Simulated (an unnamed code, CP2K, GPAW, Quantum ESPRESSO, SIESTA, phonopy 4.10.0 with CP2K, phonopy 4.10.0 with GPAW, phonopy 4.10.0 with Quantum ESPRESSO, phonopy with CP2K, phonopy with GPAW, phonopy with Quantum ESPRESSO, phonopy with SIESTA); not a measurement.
**HfO2 (P-6m2): frozen phonons in the unit cell**

Aim: the zone-centre modes of HfO2 (P-6m2) from the forces on displaced atoms, in more than one program.

Calculated with Quantum ESPRESSO 7.5; DFT LDA, scalar-relativistic, plane waves, JTH PAW pseudopotentials (first level).

This is a report of a sequence of runs, with most program output left out.

### 1. Starting point

The cell holds 3 atoms: 1 Hf and 2 O. Cell: a = 3.240 Å, b = 3.240 Å, c = 20.000 Å, α = 90.0°, β = 90.0°, γ = 120.0°. Vacuum lies along c.

### 2. A probe with smearing

A cheap run with smearing and empty bands tells whether the crystal has a gap, which sets the smearing width and the k meshes later on.

This step: DFT LDA, scalar-relativistic, plane waves, PAW; PAW set soft_1 (unnamed code).

File input.yaml:

```yaml
crystal:
  lattice:
    - [3.24, 0.0, 0.0]
    - [-1.62, 2.80592, 0.0]
    - [0.0, 0.0, 20.0]
  atoms:
    - { symbol: Hf, position: [0.333333, 0.666667, 0.5] }
    - { symbol: O, position: [0.666667, 0.333333, 0.56125] }
    - { symbol: O, position: [0.666667, 0.333333, 0.43875] }
kpoints:
  mp_grid: { grid: [6, 6, 1] }
hamiltonian:
  xc: lda
  pseudopotentials: { kind: paw, paw: { folder: soft_1 }, xc_functional: pbe }
scf:
  occupations: { method: gaussian, width: 0.1 }
output:
  forces: true
  stress: true
  eigenvalues: true
```

Command:

```bash
> dft run input.yaml --threads 2 --pin off --max-ram 5120MiB --backend cpu --events-out ev --progress --plain --runs-dir out
```

Wall time 1.3 s (2 threads of Arm Neoverse V2, shared host); peak memory 0.34 GiB; 2.5 s of CPU time.

Worked out from the results:

* gap on the k-mesh: 1.871 eV
* area per atom: 3.03 Å²

A gap of 1.9 eV opens on this mesh, so the crystal is taken as an insulator.

### 3. The level's own cell, Quantum ESPRESSO LDA

A level has its own equilibrium cell, which is sought here; levels that aren't relaxed below take the first one's cell. Plane waves with JTH PAW potentials: the basis doesn't move with the atoms and converges with the cutoff.

This step: DFT LDA, scalar-relativistic, plane waves, JTH PAW pseudopotentials (Quantum ESPRESSO 7.5).

File relax.py:

```python
import os
import numpy as np
from ase.io import read, write
from ase.calculators.espresso import Espresso, EspressoProfile
from ase.constraints import FixSymmetry
from ase.optimize import BFGS
from ase.filters import FrechetCellFilter

def calculator(label):
    return Espresso(profile=EspressoProfile(command='mpirun -n 2 pw.x -nk 2', pseudo_dir=os.path.abspath('pseudo')), directory=label,
                    pseudopotentials={'Hf': 'Hf.upf', 'O': 'O.upf'}, kpts=(9, 9, 1),
                    input_data=dict(ecutwfc=68.0, ecutrho=340.0, occupations='smearing', smearing='gaussian', degauss=0.002, conv_thr=1e-10,
                                    mixing_beta=0.7, electron_maxstep=200, tprnfor=True, tstress=True))

atoms = read('POSCAR')
atoms.set_constraint(FixSymmetry(atoms, symprec=1e-3))
atoms.calc = calculator('relax')
opt = BFGS(FrechetCellFilter(atoms, mask=[1, 1, 0, 0, 0, 1]), trajectory='relax.traj')
if not opt.run(fmax=0.002, steps=80):
    raise RuntimeError('relaxation not converged')
print('cell', atoms.cell.cellpar().round(4), 'volume per atom', round(atoms.get_volume() / len(atoms), 4))
```

File POSCAR:

```
Hf O 
 1.0000000000000000
     3.2400000000000002    0.0000000000000000    0.0000000000000000
    -1.6200000000000001    2.8059200000000000    0.0000000000000000
     0.0000000000000000    0.0000000000000000   20.0000000000000000
 Hf  O  
   1   2
Direct
  0.3333330000000000  0.6666670000000000  0.5000000000000000
  0.6666670000000000  0.3333330000000000  0.5612500000000001
  0.6666670000000000  0.3333330000000000  0.4387500000000000
```

Command:

```bash
> python relax.py
```

Step by step:

| step | energy less that of the first step (eV) | largest force (eV/Å) | volume (Å³) |
| --- | --- | --- | --- |
| 1 | 0.0000 | 2.5137 | 181.82 |
| 2 | -0.3387 | 1.6885 | 177.22 |
| 3 | -0.6549 | 1.6753 | 162.93 |
| 4 | -0.7140 | 0.3641 | 165.53 |
| 5 | -0.7274 | 0.2599 | 164.25 |
| 6 | -0.7402 | 0.0145 | 161.22 |
| 7 | -0.7402 | 0.0012 | 161.22 |

| cell as run | before | after | change |
| --- | --- | --- | --- |
| a (Å) | 3.240 | 3.051 | -5.8 % |
| b (Å) | 3.240 | 3.051 | -5.8 % |

The atoms that moved most (Å, along periodic axes as changes of fractional coordinates times the final cell, across vacuum about the mean position):

```
atom     dx     dy      dz  length
  O2  0.000  0.000  -0.080   0.080
  O3  0.000  0.000   0.080   0.080
```

The relaxed structure:

```
CELL_PARAMETERS angstrom
3.05093 0.00000 0.00000
-1.52547 2.64219 0.00000
0.00000 0.00000 20.00000
ATOMIC_POSITIONS crystal
Hf 0.33333 0.66667 0.50000
O 0.66667 0.33333 0.55723
O 0.66667 0.33333 0.44277
```

Numbers from this step:

| Property | Result |
| --- | --- |
| area per atom | 2.687 Å² |

The cutoff is raised for this step, since the stress converges more slowly than the forces and a low one would shrink the cell.

### 4. Displaced cells, Quantum ESPRESSO LDA (own cell)

At the zone centre all cells move alike, so single atoms of the unit cell are moved, by 0.02 Å along the few directions that symmetry leaves unlike. In this tall cell the chosen directions point almost along c, so the in-plane shifts are only some thousandths of an Å and the in-plane and shear modes carry more noise.

File forces.py:

```python
import os
import numpy as np
from ase.io import read, write
from ase.calculators.espresso import Espresso, EspressoProfile
from glob import glob

def calculator(label):
    return Espresso(profile=EspressoProfile(command='mpirun -n 2 pw.x -nk 2', pseudo_dir=os.path.abspath('pseudo')), directory=label,
                    pseudopotentials={'Hf': 'Hf.upf', 'O': 'O.upf'}, kpts=(9, 9, 1),
                    input_data=dict(ecutwfc=50.0, ecutrho=250.0, occupations='smearing', smearing='gaussian', degauss=0.002, conv_thr=1e-10,
                                    mixing_beta=0.7, electron_maxstep=200, tprnfor=True, tstress=False))

forces = []
for name in sorted(glob('POSCAR-*')):
    atoms = read(name, format='vasp')
    atoms.calc = calculator(name.replace('POSCAR', 'disp'))
    forces.append(atoms.get_forces())
    print(name, 'energy', round(atoms.get_potential_energy(), 6), 'eV  largest force', round(float(abs(forces[-1]).max()), 5), 'eV/A', flush=True)
np.save('forces.npy', np.array(forces))
```

File POSCAR:

```
Hf O 
 1.0000000000000000
     3.0509342947592222    0.0000000000000000    0.0000000000000000
    -1.5254671223796110    2.6421866189724037    0.0000000000000000
     0.0000000000000000    0.0000000000000000   20.0000000000000000
 Hf  O  
   1   2
Direct
  0.3333333333333334  0.6666666666666666  0.5000000000000000
  0.6666666666666666  0.3333333333333334  0.5572309000000000
  0.6666666666666666  0.3333333333333334  0.4427691000000000
```

File displace.py:

```python
import phonopy
from phonopy.interface.calculator import read_crystal_structure, write_supercells_with_displacements

cell, info = read_crystal_structure('POSCAR', interface_mode='vasp')
ph = phonopy.Phonopy(cell, supercell_matrix=[1, 1, 1], primitive_matrix='P')
ph.generate_displacements(distance=0.02)
write_supercells_with_displacements('vasp', ph.supercell, ph.supercells_with_displacements)
ph.save('phonopy_disp.yaml')
print(len(ph.supercells_with_displacements), 'displaced supercells of', len(ph.supercell), 'atoms')
```

Command:

```bash
> python displace.py
> python forces.py
```

The largest force components lie between 0.44 and 0.62 eV/Å. The forces are taken at 50 Ry, well under the cutoff of the relaxation, so they carry a larger basis error.

### 5. Force constants by phonopy, Quantum ESPRESSO LDA (own cell)

Forces over shifts give the constants, symmetry fills in the rest, and the drift of the forces is removed so that the acoustic modes vanish at Γ.

File phonons.py:

```python
import numpy as np
import phonopy

ph = phonopy.load('phonopy_disp.yaml', produce_fc=False, is_nac=False)
f = np.load('forces.npy')
ph.forces = f - f.mean(axis=1, keepdims=True)
ph.produce_force_constants()
ph.symmetrize_force_constants()
ph.run_qpoints([[0, 0, 0]])
print('THz', np.round(ph.qpoints.frequencies[0], 3))
ph.set_irreps([0, 0, 0], degeneracy_tolerance=0.05)
ph.show_irreps()
```

Command:

```bash
> python phonons.py
```

Worked out from the results:

- highest optical zone-centre mode (no LO-TO term): 715.7 cm⁻¹
- lowest optical zone-centre mode: -160.3 cm⁻¹

No LO-TO term; unit eigenvectors of the mass-weighted matrix. The modes at Γ (shares of kinetic energy by element, %) (negative means imaginary):

```csv
mode,frequency (cm⁻¹),Hf %,O %
1,-160.3,0,100
2,-160.3,0,100
3,0.0,85,15
4,0.0,85,15
5,0.0,85,15
6,400.7,15,85
7,400.7,15,85
8,562.2,15,85
9,715.7,0,100
```

Displacements in mode 2 (-160.3 cm⁻¹), the largest set to 1:
```
Hf1  0.00  0.00  0.00
O2  -0.27 -1.00  0.00
O3   0.27  1.00  0.00
```

Displacements in mode 9 (715.7 cm⁻¹), the largest set to 1:
```
Hf1  0.00  0.00  0.00
O2   0.00  0.00  1.00
O3   0.00  0.00 -1.00
```

The lowest optical mode at Γ is imaginary, 160i cm⁻¹.

### 6. The level's own cell, GPAW LDA

A level has its own equilibrium cell, which is sought here; levels that aren't relaxed below take the first one's cell. Plane waves don't move with the atoms and converge with the cutoff; the PAW setups add fixed atomic parts.

This step: DFT LDA, scalar-relativistic, plane waves, GPAW PAW setups (GPAW 26.7.0).

File relax.py:

```python
import os
import numpy as np
from ase.io import read, write
from gpaw import GPAW, PW, FermiDirac
from ase.constraints import FixSymmetry
from ase.optimize import BFGS
from ase.filters import FrechetCellFilter

def calculator(label):
    return GPAW(mode=PW(850), xc='LDA', kpts={'size': (9, 9, 1), 'gamma': True}, occupations=FermiDirac(0.01),
                convergence={'forces': 1e-4, 'density': 1e-7}, maxiter=200, txt=label + '.txt')

atoms = read('POSCAR')
atoms.set_constraint(FixSymmetry(atoms, symprec=1e-3))
atoms.calc = calculator('relax')
opt = BFGS(FrechetCellFilter(atoms, mask=[1, 1, 0, 0, 0, 1]), trajectory='relax.traj')
if not opt.run(fmax=0.002, steps=80):
    raise RuntimeError('relaxation not converged')
print('cell', atoms.cell.cellpar().round(4), 'volume per atom', round(atoms.get_volume() / len(atoms), 4))
```

POSCAR is that of step 4.

Command:

```bash
> mpirun -n 2 gpaw python relax.py
```

Hardware: 2 MPI ranks.

Relaxation path:

```
step  energy less that of the first step (eV)  largest force (eV/Å)  volume (Å³)
   1                                   0.0000                0.1546       161.22
   2                                  -0.0011                0.0754       161.45
   3                                  -0.0017                0.0258       161.85
   4                                  -0.0017                0.0246       161.92
   5                                  -0.0018                0.0049       162.09
   6                                  -0.0018                0.0007       162.09
```

```csv
cell as run,before,after,change
a (Å),3.051,3.059,+0.3 %
b (Å),3.051,3.059,+0.3 %
```

The relaxed structure:

```xyz
3
Lattice="3.0591 0.0000 0.0000 -1.5295 2.6493 0.0000 0.0000 0.0000 20.0000" Properties=species:S:1:pos:R:3
Hf    0.0000    1.7662   10.0000
O     1.5295    0.8831   11.1483
O     1.5295    0.8831    8.8517
```

Numbers from this step:

```
area per atom : 2.701 Å²
```

The cutoff is raised for this step, since the stress converges more slowly than the forces and a low one would shrink the cell.

### 7. Forces on displaced atoms, GPAW LDA (own cell)

In this tall cell the chosen directions point almost along c, so the in-plane shifts are only some thousandths of an Å and the in-plane and shear modes carry more noise.

File forces.py:

```python
import os
import numpy as np
from ase.io import read, write
from gpaw import GPAW, PW, FermiDirac
from glob import glob
from ase.parallel import parprint, world

def calculator(label):
    return GPAW(mode=PW(650), xc='LDA', kpts={'size': (9, 9, 1), 'gamma': True}, occupations=FermiDirac(0.01),
                convergence={'forces': 1e-4, 'density': 1e-7}, maxiter=200, txt=label + '.txt')

forces = []
for name in sorted(glob('POSCAR-*')):
    atoms = read(name, format='vasp')
    atoms.calc = calculator(name.replace('POSCAR', 'disp'))
    forces.append(atoms.get_forces())
    parprint(name, 'energy', round(atoms.get_potential_energy(), 6), 'eV  largest force', round(float(abs(forces[-1]).max()), 5), 'eV/A', flush=True)
if world.rank == 0:
    np.save('forces.npy', np.array(forces))
```

File POSCAR:

```
Hf O 
 1.0000000000000000
     3.0590925976161278    0.0000000000000000    0.0000000000000000
    -1.5295462988080639    2.6492519020644942    0.0000000000000000
     0.0000000000000000    0.0000000000000000   20.0000000000000000
 Hf  O  
   1   2
Direct
  0.3333333333333333  0.6666666666666666  0.5000000000000000
  0.6666666666666666  0.3333333333333333  0.5574137000000000
  0.6666666666666666  0.3333333333333333  0.4425863000000000
```

displace.py is that of step 4.

Command:

```bash
> python displace.py
> mpirun -n 2 gpaw python forces.py
```

Worked out from the results:

| Property | Result |
| --- | --- |
| net force left over, by displaced cell | 0, 0.00645, 0.00592 eV/Å |

The largest force components lie between 0.45 and 0.62 eV/Å. The forces are taken at 650 eV, well under the cutoff of the relaxation, so they carry a larger basis error.

### 8. From forces to phonons, GPAW LDA (own cell)

phonons.py is that of step 5.

Command:

```bash
> python phonons.py
```

Numbers from this step:

```
highest optical zone-centre mode (no LO-TO term) : 717.2 cm⁻¹
lowest optical zone-centre mode                  : -163.2 cm⁻¹
```

No LO-TO term; unit eigenvectors of the mass-weighted matrix. The modes at Γ (shares of kinetic energy by element, %) (negative means imaginary):

```csv
mode,frequency (cm⁻¹),Hf %,O %
1,-163.2,0,100
2,-163.2,0,100
3,0.0,85,15
4,0.0,85,15
5,0.0,85,15
6,398.3,15,85
7,398.3,15,85
8,560.4,15,85
9,717.2,0,100
```

The highest optical mode goes from 715.7 cm⁻¹ in the first level to 717.2 cm⁻¹, in a cell 0.5 % larger.

### 9. The two compared: Quantum ESPRESSO LDA JTH PAW 50 (own cell) and GPAW LDA 650 (own cell)

Modes are matched by rank at each shared wavevector, so modes of unlike symmetry can be paired where their order differs.

Numbers from this step:

| Property | Result |
| --- | --- |
| root-mean-square difference | 2.38 cm⁻¹ |
| largest difference | 2.91 cm⁻¹ |

Mode numbers are those of the first run; the acoustic modes at Γ are left out. Frequencies side by side, by row:

| q (reciprocal lattice) | mode | Quantum ESPRESSO LDA JTH PAW 50 (own cell) (cm⁻¹) | GPAW LDA 650 (own cell) (cm⁻¹) |
| --- | --- | --- | --- |
| 0 0 0 | 1 | -160.3 | -163.2 |
| 0 0 0 | 2 | -160.3 | -163.2 |
| 0 0 0 | 6 | 400.7 | 398.3 |
| 0 0 0 | 7 | 400.7 | 398.3 |
| 0 0 0 | 8 | 562.2 | 560.4 |
| 0 0 0 | 9 | 715.7 | 717.2 |

The largest difference on the solved modes is 2.9 cm⁻¹, 0.41 % of the first level's highest frequency.

### 10. Relaxing the atoms, CP2K LDA DZVP-MOLOPT-SR-GTH

The cell is kept, and the atoms are brought to rest at this level, so that the force constants belong to its own geometry. Gaussian orbitals (DZVP-MOLOPT-SR-GTH) carry the states and a plane-wave grid the density; both limit the forces.

This step: DFT LDA, Gaussian and plane waves, DZVP-MOLOPT-SR-GTH basis, GTH pseudopotentials (CP2K 2026.2).

File relax.py:

```python
import os
import numpy as np
from ase.io import read, write
from ase.units import Rydberg
from ase.calculators.cp2k import CP2K
from ase.constraints import FixSymmetry
from ase.optimize import BFGS

INP = '''&FORCE_EVAL
 &DFT
  &XC
   &XC_FUNCTIONAL PADE
   &END
  &END
  &MGRID
   REL_CUTOFF 60
  &END
  &QS
   EPS_DEFAULT 1E-12
  &END
  &KPOINTS
   SCHEME MONKHORST-PACK 9 9 1
   GAMMA_CENTERED T
  &END
  &SCF
   EPS_SCF 2E-8
   SCF_GUESS ATOMIC
   ADDED_MOS 8
   &DIAGONALIZATION
   &END
   &MIXING
    METHOD BROYDEN_MIXING
    ALPHA 0.2
    NBUFFER 10
   &END
   &SMEAR
    METHOD FERMI_DIRAC
    ELECTRONIC_TEMPERATURE 300
   &END
  &END
 &END
&END'''

def calculator(label):
    return CP2K(command='mpirun -n 2 cp2k.psmp -s', label=label, xc=None, basis_set='DZVP-MOLOPT-SR-GTH', basis_set_file='BASIS_MOLOPT',
                potential_file='GTH_POTENTIALS', pseudo_potential='GTH-PADE', cutoff=1200 * Rydberg, max_scf=200,
                stress_tensor=False, print_level='MEDIUM', inp=INP)

atoms = read('POSCAR')
atoms.set_constraint(FixSymmetry(atoms, symprec=1e-3))
atoms.calc = calculator('relax')
opt = BFGS(atoms, trajectory='relax.traj')
if not opt.run(fmax=0.002, steps=80):
    raise RuntimeError('relaxation not converged')
print('cell', atoms.cell.cellpar().round(4), 'volume per atom', round(atoms.get_volume() / len(atoms), 4))
```

File POSCAR:

```
Hf O 
 1.0000000000000000
     3.0509342947592222    0.0000000000000000    0.0000000000000000
    -1.5254671223796110    2.6421866189724037    0.0000000000000000
     0.0000000000000000    0.0000000000000000   20.0000000000000000
 Hf  O  
   1   2
Direct
  0.3333333333333334  0.6666666666666666  0.5000000000000000
  0.6666666666666666  0.3333333333333334  0.5572309000000000
  0.6666666666666666  0.3333333333333334  0.4427691000000000
```

Command:

```bash
> python relax.py
```

No atom moved by 0.005 Å in the relaxation.

Worked out from the results:

* area per atom: 2.687 Å²

The free energy falls by 0.1 meV an atom, and the optimiser's largest gradient ends at 2.6e-4 eV/Å.

### 11. Forces on displaced atoms, CP2K LDA DZVP-MOLOPT-SR-GTH

File forces.py:

```python
import os
import numpy as np
from ase.io import read, write
from ase.units import Rydberg
from ase.calculators.cp2k import CP2K
from glob import glob

INP = '''&FORCE_EVAL
 &DFT
  &XC
   &XC_FUNCTIONAL PADE
   &END
  &END
  &MGRID
   REL_CUTOFF 60
  &END
  &QS
   EPS_DEFAULT 1E-12
  &END
  &KPOINTS
   SCHEME MONKHORST-PACK 9 9 1
   GAMMA_CENTERED T
  &END
  &SCF
   EPS_SCF 2E-8
   SCF_GUESS ATOMIC
   ADDED_MOS 8
   &DIAGONALIZATION
   &END
   &MIXING
    METHOD BROYDEN_MIXING
    ALPHA 0.2
    NBUFFER 10
   &END
   &SMEAR
    METHOD FERMI_DIRAC
    ELECTRONIC_TEMPERATURE 300
   &END
  &END
 &END
&END'''

def calculator(label):
    return CP2K(command='mpirun -n 2 cp2k.psmp -s', label=label, xc=None, basis_set='DZVP-MOLOPT-SR-GTH', basis_set_file='BASIS_MOLOPT',
                potential_file='GTH_POTENTIALS', pseudo_potential='GTH-PADE', cutoff=1200 * Rydberg, max_scf=200,
                stress_tensor=False, print_level='MEDIUM', inp=INP)

forces = []
for name in sorted(glob('POSCAR-*')):
    atoms = read(name, format='vasp')
    atoms.calc = calculator(name.replace('POSCAR', 'disp'))
    forces.append(atoms.get_forces())
    print(name, 'energy', round(atoms.get_potential_energy(), 6), 'eV  largest force', round(float(abs(forces[-1]).max()), 5), 'eV/A', flush=True)
    atoms.calc.close()
np.save('forces.npy', np.array(forces))
```

File POSCAR:

```
Hf O 
 1.0000000000000000
     3.0509342947592222    0.0000000000000000    0.0000000000000000
    -1.5254671223796110    2.6421866189724037    0.0000000000000000
     0.0000000000000000    0.0000000000000000   20.0000000000000000
 Hf  O  
   1   2
Direct
  0.3333333333333333  0.6666666666666666  0.5000000000000000
  0.6666666666666666  0.3333333333333333  0.5574054000000001
  0.6666666666666666  0.3333333333333333  0.4425946000000000
```

displace.py is that of step 7.

Command:

```bash
> python displace.py
> python forces.py
```

Worked out from the results:

```yaml
net_force_left_over_by_displaced_cell: 1.00e-5, 0.0034, 0.00295 eV/Å
```

The largest force components lie between 0.45 and 0.61 eV/Å.

### 12. Force constants by phonopy, CP2K LDA DZVP-MOLOPT-SR-GTH

phonons.py is that of step 8.

Command:

```bash
> python phonons.py
```

Worked out from the results:

```
highest optical zone-centre mode (no LO-TO term) : 715.9 cm⁻¹
lowest optical zone-centre mode                  : -206.0 cm⁻¹
```

No LO-TO term; unit eigenvectors of the mass-weighted matrix. The modes at Γ (shares of kinetic energy by element, %) (negative means imaginary):

| mode | frequency (cm⁻¹) | Hf % | O % |
| --- | --- | --- | --- |
| 1 | -206.0 | 0 | 100 |
| 2 | -206.0 | 0 | 100 |
| 3 | 0.0 | 85 | 15 |
| 4 | 0.0 | 85 | 15 |
| 5 | 0.0 | 85 | 15 |
| 6 | 389.0 | 15 | 85 |
| 7 | 389.0 | 15 | 85 |
| 8 | 557.1 | 15 | 85 |
| 9 | 715.9 | 0 | 100 |

Displacements in mode 2 (-206.0 cm⁻¹), the largest set to 1:
```
Hf1  0.00  0.00  0.00
O2  -0.27 -1.00  0.00
O3   0.27  1.00  0.00
```

Displacements in mode 9 (715.9 cm⁻¹), the largest set to 1:
```
Hf1  0.00  0.00  0.00
O2   0.00  0.00  1.00
O3   0.00  0.00 -1.00
```

The highest optical mode goes from 715.7 cm⁻¹ in the first level to 715.9 cm⁻¹ in the same cell.

### 13. The two compared: Quantum ESPRESSO LDA JTH PAW 50 (own cell) and CP2K LDA DZVP-MOLOPT-SR-GTH 1200

Modes are paired by rank here, not by symmetry.

Numbers from this step:

| Item | Value |
| --- | --- |
| root-mean-square difference | 27.33 cm⁻¹ |
| largest difference | 45.72 cm⁻¹ |

Mode numbers are those of the first run; the acoustic modes at Γ are left out. Frequencies side by side, by row:

| q (reciprocal lattice) | mode | Quantum ESPRESSO LDA JTH PAW 50 (own cell) (cm⁻¹) | CP2K LDA DZVP-MOLOPT-SR-GTH 1200 (cm⁻¹) |
| --- | --- | --- | --- |
| 0 0 0 | 1 | -160.3 | -206 |
| 0 0 0 | 2 | -160.3 | -206 |
| 0 0 0 | 6 | 400.7 | 389 |
| 0 0 0 | 7 | 400.7 | 389 |
| 0 0 0 | 8 | 562.2 | 557.1 |
| 0 0 0 | 9 | 715.7 | 715.9 |

The largest difference on the solved modes is 45.7 cm⁻¹, 6.4 % of the first level's highest frequency, between 160i and 206i cm⁻¹ as paired by rank.

(Part 1 of 2 ends here.)

[Host names and launcher messages were left out of these logs when they were recorded.]

[Logs are printed without paths, hosts, clocks, repeated set-up lines and the standing remarks that a program may print on its own settings, such as how far it seeks lower states.]

[Hosts, paths, dates, database ids (printed as entryN), source tags and the programs' standing remarks are cut or masked in the printed files.]
